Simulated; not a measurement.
# Cl on Pd(111): change of the work function, part 2 of 3

Wanted: Δφ(θ) for Cl/Pd(111), starting from the fcc site.

Plane-wave DFT, PBE, built-in PAW (the session's first sound run).

So far, work function, upper face (eV): step 2 (the clean slab) 5.27; step 3 (37 atoms, coverage 0.111 ML, cell 3x3) 5.35.

## 4. The covered slab, k-mesh 6×6×1, coverage 0.25 ML

System of this step: Cl/Pd(111). The cell holds 17 atoms: 16 Pd and 1 Cl. Cell: a = 5.501 Å, b = 5.501 Å, c = 26.814 Å, α = 90.0°, β = 90.0°, γ = 60.0°. Vacuum lies along c.

Another coverage, to see how the dipoles act on each other as their distance changes.

Input file input.yaml:

```yaml
crystal:
  lattice:
    - [5.5012907577, 0.0, 0.0]
    - [2.7506453788, 4.7642575497, 0.0]
    - [0.0, 0.0, 26.8137506125]
  atoms:
    - { symbol: Pd, position: [0.0, 0.0, 0.33564868] }
    - { symbol: Pd, position: [0.1666666667, 0.1666666667, 0.4194076655] }
    - { symbol: Pd, position: [0.3333333333, 0.3333333333, 0.5049604933] }
    - { symbol: Pd, position: [0.0, 0.0, 0.5908766921] }
    - { symbol: Pd, position: [0.0, 0.5, 0.33564868] }
    - { symbol: Pd, position: [0.1666666667, 0.6666666667, 0.4194076655] }
    - { symbol: Pd, position: [0.3333333333, 0.8333333333, 0.5049604933] }
    - { symbol: Pd, position: [0.0, 0.5, 0.5908766921] }
    - { symbol: Pd, position: [0.5, 0.0, 0.33564868] }
    - { symbol: Pd, position: [0.6666666667, 0.1666666667, 0.4194076655] }
    - { symbol: Pd, position: [0.8333333333, 0.3333333333, 0.5049604933] }
    - { symbol: Pd, position: [0.5, 0.0, 0.5908766921] }
    - { symbol: Pd, position: [0.5, 0.5, 0.33564868] }
    - { symbol: Pd, position: [0.6666666667, 0.6666666667, 0.4194076655] }
    - { symbol: Pd, position: [0.8333333333, 0.8333333333, 0.5049604933] }
    - { symbol: Pd, position: [0.5, 0.5, 0.5908766921] }
    - { symbol: Cl, position: [0.1666666667, 0.1666666667, 0.66435132] }
kpoints:
  mp_grid: { grid: [6, 6, 1] }
hamiltonian:
  xc: pbe
scf:
  occupations: { method: fermi_dirac, width: 0.1 }
  convergence: { dr2_threshold: 1.0e-08 }
efield:
  axis: 3
  dipole_correction: true
  ramp_position: 0.97
  ramp_width: 0.06
relax:
  f_tol: 0.02
  max_steps: 60
  constraints: [{ sites: [0, 1, 4, 5, 8, 9, 12, 13] }]
output:
  bader: true
  dos: { projected: true, e_range: [-8, 4] }
  write_potential: true
  write_density: true
  volumetric_format: npy
  elf: true
```

Started as:

```sh
dft run input.yaml --threads 4 --pin off --max-ram 12288MiB --backend cpu --events-out ev --progress --plain --runs-dir out
```

Elapsed: 2.3 min, on 4 threads of Arm Neoverse V2, shared host; peak memory 2.8 GiB; 9 min of CPU time.

Step by step:

```
step  energy less that of the first step (eV)  largest force component (eV/Å)
   1                                   0.0000                          0.5089
   2                                  -0.0581                          0.3265
   3                                  -0.0690                          0.0921
   4                                  -0.0697                          0.0032
```

Forces are held to the 6 operations that the run works with; a distortion that breaks them can't arise in this run.

The atoms that moved most (Å):

```
atom      dx      dy      dz  length
Cl17   0.000   0.000  -0.101   0.101
Pd15   0.000   0.000   0.067   0.067
Pd16   0.000   0.000  -0.047   0.047
 Pd4  -0.025  -0.014   0.024   0.037
 Pd8   0.000   0.028   0.024   0.037
Pd12   0.025  -0.014   0.024   0.037
 Pd7   0.000   0.003  -0.015   0.016
 Pd3  -0.003  -0.002  -0.015   0.016
```

Final coordinates:

```
Pd Cl
1.0
     5.50129    0.00000    0.00000
     2.75065    4.76426    0.00000
     0.00000    0.00000   26.81375
Pd Cl
16 1
Direct
  0.00000 0.00000 0.33565
  0.16667 0.16667 0.41941
  0.33297 0.33297 0.50439
  0.99702 0.99702 0.59177
  0.00000 0.50000 0.33565
  0.16667 0.66667 0.41941
  0.33297 0.83406 0.50439
  0.99702 0.50596 0.59177
  0.50000 0.00000 0.33565
  0.66667 0.16667 0.41941
  0.83406 0.33297 0.50439
  0.50596 0.99702 0.59177
  0.50000 0.50000 0.33565
  0.66667 0.66667 0.41941
  0.83333 0.83333 0.50746
  0.50000 0.50000 0.58913
  0.16667 0.16667 0.66057
```

This step gave:

```yaml
energy_at_zero_smearing: -112642.2055 eV
work_function_upper_face: 5.460 eV
work_function_lower_face: 5.226 eV
dipole_along_the_normal: -0.03384 e·Å
step_between_the_vacuum_levels: 0.2336 eV
```

The density of states has structure finer than the step of the table below, so its rows give means over 0.25 eV, whole bins alone (the curve runs from -8 to 1.98 eV). Peaks (eV: height): -3.490: 73.1, -2.440: 79.4, -2.380: 62.6, -2.320: 55.8, -2.230: 53.7, -0.330: 62.3, -0.180: 58.0.

Density of states against energy, zero at the Fermi level; means over each step:

energy (eV), density of states (states/eV a cell) and a bar:
```
    -6.75        0.0 
    -6.50        0.8 #
    -6.25        1.0 #
    -6.00        1.6 #
    -5.75        3.7 ##
    -5.50        4.4 ###
    -5.25        5.1 ###
    -5.00       12.1 ########
    -4.75       26.9 #################
    -4.50       27.6 ##################
    -4.25       34.0 ######################
    -4.00       31.6 ####################
    -3.75       23.5 ###############
    -3.50       27.8 ##################
    -3.25       25.3 ################
    -3.00       30.1 ####################
    -2.75       32.6 #####################
    -2.50       45.1 #############################
    -2.25       44.6 #############################
    -2.00       30.0 ###################
    -1.75       29.0 ###################
    -1.50       34.9 #######################
    -1.25       31.0 ####################
    -1.00       33.3 ######################
    -0.75       36.1 #######################
    -0.50       29.1 ###################
    -0.25       46.3 ##############################
     0.00       37.4 ########################
     0.25       12.0 ########
     0.50        2.0 #
     0.75        5.9 ####
     1.00        4.8 ###
     1.25        2.6 ##
     1.50        5.7 ####
     1.75        4.4 ###
```

Projected DOS per atom over height of the atomic layer and energy from the Fermi level. Layers: Pd4 Pd4 Pd4 Pd4 Cl from below.

Values in states/eV, 22 rows by 5 columns, each cell a mean:
```
0.04 0.03 0.04 0.05 0.07
0.06 0.04 0.04 0.06 0.07
0.09 0.10 0.12 0.12 0.14
0.29 0.23 0.23 0.28 0.20
2.17 2.46 2.32 1.96 0.68
2.20 1.79 1.69 1.99 0.39
2.49 1.65 1.66 2.38 0.34
2.10 1.57 1.87 2.19 0.43
2.18 1.28 1.36 2.05 0.46
2.83 2.55 2.47 2.32 0.46
1.95 2.04 2.00 1.93 0.33
1.26 1.48 1.70 1.44 0.57
1.50 1.37 1.66 1.61 0.94
1.68 2.48 2.10 1.51 0.99
0.81 2.28 1.91 0.93 2.20
0.13 0.41 0.55 0.58 2.34
0.02 0.03 0.06 0.25 1.77
0.01 0.01 0.01 0.08 0.54
0.00 0.00 0.00 0.01 0.07
0.00 0.00 0.00 0.00 0.00
0.00 0.00 0.00 0.00 0.00
0.00 0.00 0.00 0.00 0.00
```
Columns: height of the atomic layer (Å) from 9 to 17.7 (not evenly spaced); rows upwards: energy from the Fermi level (eV) from -7.96 to 1.95.

Electrostatic potential energy in the ca plane at fractional y = 0.167, with atoms of Pd and Cl within 0.2 Å of it. With pseudopotentials it is smooth inside the atoms' cores, unlike the true potential.

Values in eV, 8 rows by 16 columns, each cell a mean:
```
-15   4   2   5 -10  -7  -1 -13   5   7   9   9   9   9   9   9
 -2   1 -24  -3  -1   1   3  -2   7   9   9   9   9   9   9   9
  5  -5 -44 -17   5   6   7   5   8   9   9   9   9   9   9   9
 -2   1 -26  -5   1   2   4  -1   7   9   9   9   9   9   9   9
-15   4   2   5 -10  -7  -1 -13   5   7   9   9   9   9   9   9
 -2   1 -24  -3  -1   1   4  -1  -7 -13   7   9   9   9   9   9
  5  -5 -44 -17   5   6   7   4 -25 -36   6   9   9   9   9   9
 -2   1 -26  -5   0   2   4  -1  -9 -15   7   9   9   9   9   9
```
Columns run along c (16.0 Å, from fractional 0.33 to 0.92 of the cell; values clipped at the 3rd and 97th percentile), rows up along a (5.5 Å). Atoms in or near the plane, at fractional coordinates: Pd at (0.42, 0.17), Pd at (0.42, 0.67), Cl at (0.66, 0.17).

ELF in the ca plane at fractional y = 0.167, with atoms of Pd and Cl within 0.2 Å of it. It is the smooth field of the valence electrons, not physical close to the nuclei.

Values, 8 rows by 16 columns, each cell a mean:
```
0.38 0.20 0.20 0.19 0.34 0.28 0.25 0.36 0.24 0.48 0.21 0.02 0.00 0.00 0.00 0.00
0.24 0.21 0.42 0.26 0.24 0.21 0.19 0.25 0.13 0.05 0.02 0.00 0.00 0.00 0.00 0.00
0.21 0.28 0.42 0.35 0.21 0.17 0.17 0.21 0.12 0.01 0.00 0.00 0.00 0.00 0.00 0.00
0.24 0.22 0.44 0.27 0.22 0.20 0.19 0.25 0.13 0.04 0.01 0.00 0.00 0.00 0.00 0.00
0.38 0.20 0.20 0.19 0.34 0.28 0.24 0.36 0.23 0.46 0.20 0.01 0.00 0.00 0.00 0.00
0.24 0.21 0.42 0.26 0.24 0.21 0.19 0.21 0.62 0.84 0.49 0.04 0.00 0.00 0.00 0.00
0.21 0.28 0.42 0.35 0.21 0.17 0.15 0.19 0.66 0.69 0.60 0.06 0.00 0.00 0.00 0.00
0.24 0.22 0.44 0.27 0.23 0.20 0.19 0.21 0.63 0.84 0.50 0.04 0.00 0.00 0.00 0.00
```
Columns run along c (16.0 Å, from fractional 0.33 to 0.92 of the cell), rows up along a (5.5 Å). Atoms in or near the plane, at fractional coordinates: Pd at (0.42, 0.17), Pd at (0.42, 0.67), Cl at (0.66, 0.17).

Valence density in the ca plane at fractional y = 0.167, with atoms of Pd and Cl within 0.2 Å of it. It is the smooth field of the valence electrons, not physical close to the nuclei.

Ten steps, logarithmic in the rise over the least value, from '0' (0 e/Å³) to '9' (13 e/Å³), each cell a mean:
```
55422222222355532245542222110000000000000000
55422223222355532245542110000000000000000000
44322456432234322234431100000000000000000000
22223689742222221122221000000000000000000000
22224799962222211112211000000000000000000000
22223799852222211122211000000000000000000000
33223577632233321223321000000000000000000000
55322234322345432235532100000000000000000000
55422222222356532245542111100000000000000000
44322344322345432234432333210000000000000000
33223577632233321123323455431000000000000000
22224799852222211112223555541000000000000000
22224799962222211112224543542000000000000000
22223689742222221122223555531000000000000000
44322355432234322234432344320000000000000000
```
Columns run along c (16.0 Å, from fractional 0.33 to 0.92 of the cell), rows up along a (5.5 Å). Atoms in or near the plane, at fractional coordinates: Pd at (0.42, 0.17), Pd at (0.42, 0.67), Cl at (0.66, 0.17).

The relaxation took 4 steps and lowered the energy by 0.070 eV; the largest force on the free atoms ends at 0.0032 eV/Å.

By hand: a sheet of dipoles makes a step −p/(ε₀A) in the electron's potential. With e/ε₀ = 180.95 V·Å, p = -0.03384 e·Å and A = 26.21 Å², that is −180.95 × (-0.03384) / 26.21 = +0.234 eV, and the two vacuum levels of the run differ by +0.234 eV.

The covered face has 5.46 eV, +0.19 eV against the clean one; the bare back face has moved by -0.02 eV, a measure of how thin the slab is.

## 5. The covered slab, k-mesh 6×6×1, coverage 0.5 ML

System of this step: Cl/Pd(111). The cell holds 18 atoms: 16 Pd and 2 Cl. Cell: a = 5.501 Å, b = 5.501 Å, c = 26.814 Å, α = 90.0°, β = 90.0°, γ = 60.0°. Vacuum lies along c.

input.yaml, as its differences from that of step 4:

```diff
@@ -23,2 +23,3 @@
     - { symbol: Cl, position: [0.1666666667, 0.1666666667, 0.66435132] }
+    - { symbol: Cl, position: [0.6666666667, 0.1666666667, 0.66435132] }
 kpoints:
@@ -45,2 +46 @@
   volumetric_format: npy
-  elf: true
```

Wall time 5.2 min (4 threads); peak memory 3.3 GiB.

The steps of the relaxation:

```
step  energy less that of the first step (eV)  largest force component (eV/Å)
   1                                   0.0000                          0.5293
   2                                  -0.0531                          0.2582
   3                                  -0.0751                          0.1052
   4                                  -0.0871                          0.0434
   5                                  -0.0881                          0.0031
```

The run keeps the 4 symmetry operations that it works with, so distortions that break them were not tested.

The atoms that moved most (Å):

```
atom     dx     dy      dz  length
Cl18  0.000  0.273  -0.017   0.274
Cl17  0.000  0.273  -0.017   0.274
 Pd8  0.000  0.073  -0.017   0.074
Pd16  0.000  0.073  -0.017   0.074
 Pd7  0.000  0.008   0.042   0.043
Pd15  0.000  0.008   0.042   0.043
 Pd4  0.000  0.020   0.024   0.032
Pd12  0.000  0.020   0.024   0.032
```

The relaxed structure:

```xyz
18
Lattice="5.5013 0.0000 0.0000 2.7506 4.7643 0.0000 0.0000 0.0000 26.8138" Properties=species:S:1:pos:R:3
Pd    0.0000    0.0000    9.0000
Pd    1.3753    0.7940   11.2459
Pd    2.7506    1.5937   13.5126
Pd    0.0000    0.0205   15.8678
Pd    1.3753    2.3821    9.0000
Pd    2.7506    3.1762   11.2459
Pd    4.1260    3.9779   13.5818
Pd    1.3753    2.4547   15.8269
Pd    2.7506    0.0000    9.0000
Pd    4.1260    0.7940   11.2459
Pd    5.5013    1.5937   13.5126
Pd    2.7506    0.0205   15.8678
Pd    4.1260    2.3821    9.0000
Pd    5.5013    3.1762   11.2459
Pd    6.8766    3.9779   13.5818
Pd    4.1260    2.4547   15.8269
Cl    1.3753    1.0674   17.7965
Cl    4.1260    1.0674   17.7965
```

The density of states has structure finer than the step of the table below, so its rows give means over 0.25 eV, whole bins alone (the curve runs from -8 to 1.98 eV). Peaks (eV: height): -2.680: 51.0, -2.410: 60.8, -2.230: 60.3, -1.620: 50.5, -1.050: 45.5, -0.270: 56.3, -0.180: 55.2.

Table of density of states by energy, zero at the Fermi level; means over each step:

energy (eV), density of states (states/eV a cell) and a bar:
```
    -7.00        0.0 
    -6.75        0.1 
    -6.50        1.1 #
    -6.25        3.2 ##
    -6.00        3.7 ##
    -5.75        4.6 ###
    -5.50        7.0 #####
    -5.25        9.2 ######
    -5.00       11.8 ########
    -4.75       24.8 ################
    -4.50       32.1 #####################
    -4.25       36.5 ########################
    -4.00       30.7 ####################
    -3.75       25.6 #################
    -3.50       28.1 ##################
    -3.25       26.3 #################
    -3.00       30.3 ####################
    -2.75       34.1 ######################
    -2.50       40.1 ##########################
    -2.25       41.8 ############################
    -2.00       32.0 #####################
    -1.75       28.1 ###################
    -1.50       36.1 ########################
    -1.25       31.2 #####################
    -1.00       34.2 #######################
    -0.75       34.3 #######################
    -0.50       29.9 ####################
    -0.25       45.5 ##############################
     0.00       37.1 ########################
     0.25       13.8 #########
     0.50        3.7 ##
     0.75        5.3 ####
     1.00        4.2 ###
     1.25        3.2 ##
     1.50        5.3 ####
     1.75        4.0 ###
```

The relaxation took 5 steps and lowered the energy by 0.088 eV; the largest force on the free atoms ends at 0.0031 eV/Å.

The covered face has 5.58 eV, +0.31 eV against the clean one; the bare back face has moved by -0.02 eV, a measure of how thin the slab is.

## 6. The covered slab, k-mesh 12×12×1, coverage 1 ML

System of this step: Cl/Pd(111). The cell holds 5 atoms: 4 Pd and 1 Cl. Cell: a = 2.751 Å, b = 2.751 Å, c = 26.814 Å, α = 90.0°, β = 90.0°, γ = 60.0°. Vacuum lies along c.

input.yaml, the sections that differ from step 5:

```yaml
crystal:
  lattice:
    - [2.7506453788, 0.0, 0.0]
    - [1.3753226894, 2.3821287749, 0.0]
    - [0.0, 0.0, 26.8137506125]
  atoms:
    - { symbol: Pd, position: [0.0, 0.0, 0.33564868] }
    - { symbol: Pd, position: [0.3333333333, 0.3333333333, 0.4194076655] }
    - { symbol: Pd, position: [0.6666666667, 0.6666666667, 0.5049604933] }
    - { symbol: Pd, position: [0.0, 0.0, 0.5908766921] }
    - { symbol: Cl, position: [0.3333333333, 0.3333333333, 0.66435132] }
kpoints:
  mp_grid: { grid: [12, 12, 1] }
relax:
  f_tol: 0.02
  max_steps: 60
  constraints: [{ sites: [0, 1] }]
output:
  bader: true
  write_potential: true
  write_density: true
  volumetric_format: npy
# hamiltonian, scf, efield: as in step 5
```

Elapsed: 24 s, on 4 threads; peak memory 0.44 GiB; 93 s of CPU time.

Step by step:

```
step  energy less that of the first step (eV)  largest force component (eV/Å)
   1                                   0.0000                          0.7544
   2                                  -0.0400                          0.4264
   3                                  -0.0708                          0.1186
   4                                  -0.0727                          0.0442
   5                                  -0.0729                          0.0004
```

The run keeps the 6 symmetry operations that it works with, so distortions that break them were not tested.

The atoms that moved most (Å):

```
atom     dx     dy      dz  length
 Cl5  0.000  0.000   0.234   0.234
 Pd4  0.000  0.000  -0.010   0.010
```

Running mean over 2.246 Å of the planar mean; the ramp of the sawtooth is left out. Table of electron's electrostatic potential energy less the Fermi level by z:

```
z (Å)  electron's electrostatic potential energy less the Fermi level (eV)
  3.5                                                                 5.22
  4.0                                                                 5.22
  4.5                                                                 5.22
  5.0                                                                 5.22
  5.5                                                                 5.21
  6.0                                                                 5.17
  6.5                                                                 5.01
  7.0                                                                 4.37
  7.5                                                                 1.75
  8.0                                                                -3.14
  8.5                                                                -7.07
  9.0                                                                -8.27
  9.5                                                                -8.45
 10.0                                                                -8.50
 10.5                                                                -8.53
 11.0                                                                -8.57
 11.5                                                                -8.52
 12.0                                                                -8.29
 12.5                                                                -8.18
 13.0                                                                -8.40
 13.5                                                                -8.55
 14.0                                                                -8.38
 14.5                                                                -8.09
 15.0                                                                -8.17
 15.5                                                                -8.52
 16.0                                                                -8.59
 16.5                                                                -8.12
 17.0                                                                -7.05
 17.5                                                                -5.75
 18.0                                                                -4.75
 18.5                                                                -3.70
 19.0                                                               -0.735
 19.5                                                                 3.17
 20.0                                                                 5.28
 20.5                                                                 5.71
 21.0                                                                 5.79
 21.5                                                                 5.80
 22.0                                                                 5.80
 22.5                                                                 5.80
 23.0                                                                 5.80
 23.5                                                                 5.80
```

The relaxation took 5 steps and lowered the energy by 0.073 eV; the largest force on the free atoms ends at 4.1e-4 eV/Å.

The covered face has 5.80 eV, +0.54 eV against the clean one; the bare back face has moved by -0.03 eV, a measure of how thin the slab is.

## 7. Work function against coverage

This step: plane-wave DFT, PBE, built-in PAW; work function against coverage.

The runs are now put side by side.

This step gave:

| Item | Value |
| --- | --- |
| work function of the clean face | 5.268 eV |
| largest change of the work function | 0.5353 eV |

Work function of the covered face against coverage:

```
coverage (adsorbates/nm²)  work function of the covered face (eV)
                     0.00                                    5.27
                     1.70                                    5.35
                     3.82                                    5.46
                     7.63                                    5.58
                    15.26                                    5.80
```

The dipole per adsorbate comes from the change of the cell's dipole. Coverage, by row:

```
coverage (1/nm²)  coverage (ML)  work function (eV)  change (eV)  dipole per adsorbate, positive end outwards (debye)  mean height of the added atoms over the highest substrate atom (Å)
           1.696         0.1111               5.349      0.08119                                               -0.135                                                               1.822
           3.815           0.25                5.46       0.1915                                               -0.149                                                               1.845
           7.631            0.5                5.58       0.3117                                               -0.115                                                               1.929
           15.26              1               5.803       0.5353                                               -0.098                                                               2.214
```

(Continued in part 3 of 3.)

[Logs are printed without paths, hosts, clocks, repeated set-up lines and the standing remarks that a program may print on its own settings, such as how far it seeks lower states.]

[Hosts, paths, dates, database ids (printed as entryN), source tags and the programs' standing remarks are cut or masked in the printed files.]

[Maps of the electrostatic potential energy from the program leave out the sawtooth potential of an applied field or a dipole correction, so their vacuum need not be flat; planar profiles and work functions include it.]
